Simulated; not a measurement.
**Bi3AsTe4 (Bi on 75 % of the As sites, one arrangement): spectral function in the small cell's zone**

It takes space group Pm-3m (No. 221, cubic). Conventional cell: a = 6.336 Å, b = 6.336 Å, c = 6.336 Å, α = 90.00°, β = 90.00°, γ = 90.00°. Nearest to Te lie 6 Bi at 3.17 Å. Nearest to Te lie 2 As at 3.17 Å and 4 Bi at 3.17 Å. As has 6 Te at 3.17 Å nearest. Nearest to Bi lie 6 Te at 3.17 Å. It derives from TeAs. Farther neighbours and most contacts between anions are not listed.

- method: DFT, r2SCAN, plane-wave PAW, default files, scalar-relativistic
- program: unnamed code
- settings of one run: cutoff 500 eV, 4×4×4 k-mesh, Fermi-Dirac occupations, smearing width 0.05 eV, photon energies (21.2, 150, 600, 1486.7, 9251.7) eV, gaussian fwhm 0.1 eV, lorentzian fwhm at zero 0.1 eV, lorentzian slope 0.03 eV per eV, sample temperature 300 K, light unpolarised, analyser angle 90 deg from the beam (unpolarised) or the polarisation (linear), emission gaussian fwhm 0.3 eV, DOS method Gaussian, spectral half width 0.08 eV, supercell matrix ([-2, 0, 0], [0, 0, 2], [0, 2, 0]), paw, PAW set soft 2
- cost: 4 runs, 4.5 min in all on 4 threads of Arm Neoverse V1, shared host (the runs of this entry)
- notes: The structure was built from a prototype and need not be the compound’s stable phase. Spin–orbit coupling is left out, which matters for the heavy atoms here.
- least gap of the main run, on its meshes and path: under 0.05 eV or none
- weight of the stored levels near the edges (6 eV each way at most) held by levels of under half a state: 22 %, in 7.1 levels a point
- strongest listed peak within 13 eV of the zero, at 1486.7 eV: 3.8 eV binding, mostly Te 5p
- strongest listed peak within 13 eV of the zero, at 21.2 eV: 3.8 eV binding, mostly Te 5p

In Bi3AsTe4 (Bi on 75 % of the As sites, one arrangement), 69 % of the unfolded weight of the stored levels near the edges (6 eV each way at most) lies in levels of weight 0.8 or more, which follow one band of the small cell, and 22 % in levels under 0.5; close or degenerate levels can share a band's weight without a visible splitting, and the cell has no clear gap on its mesh. At 21.2 eV the valence spectrum has its highest listed peaks within 10.8 eV at 2.2 eV (Te 5p), 2.5 eV (Te 5p), 3.2 eV (Te 5p), 3.8 eV (Te 5p) and 4.2 eV (Te 5p).

[Hosts, paths, dates, database ids (printed as entryN), source tags and the programs' standing remarks are cut or masked in the printed files.]

[Maps of the electrostatic potential energy from the program leave out the sawtooth potential of an applied field or a dipole correction, so their vacuum need not be flat; work functions include it.]
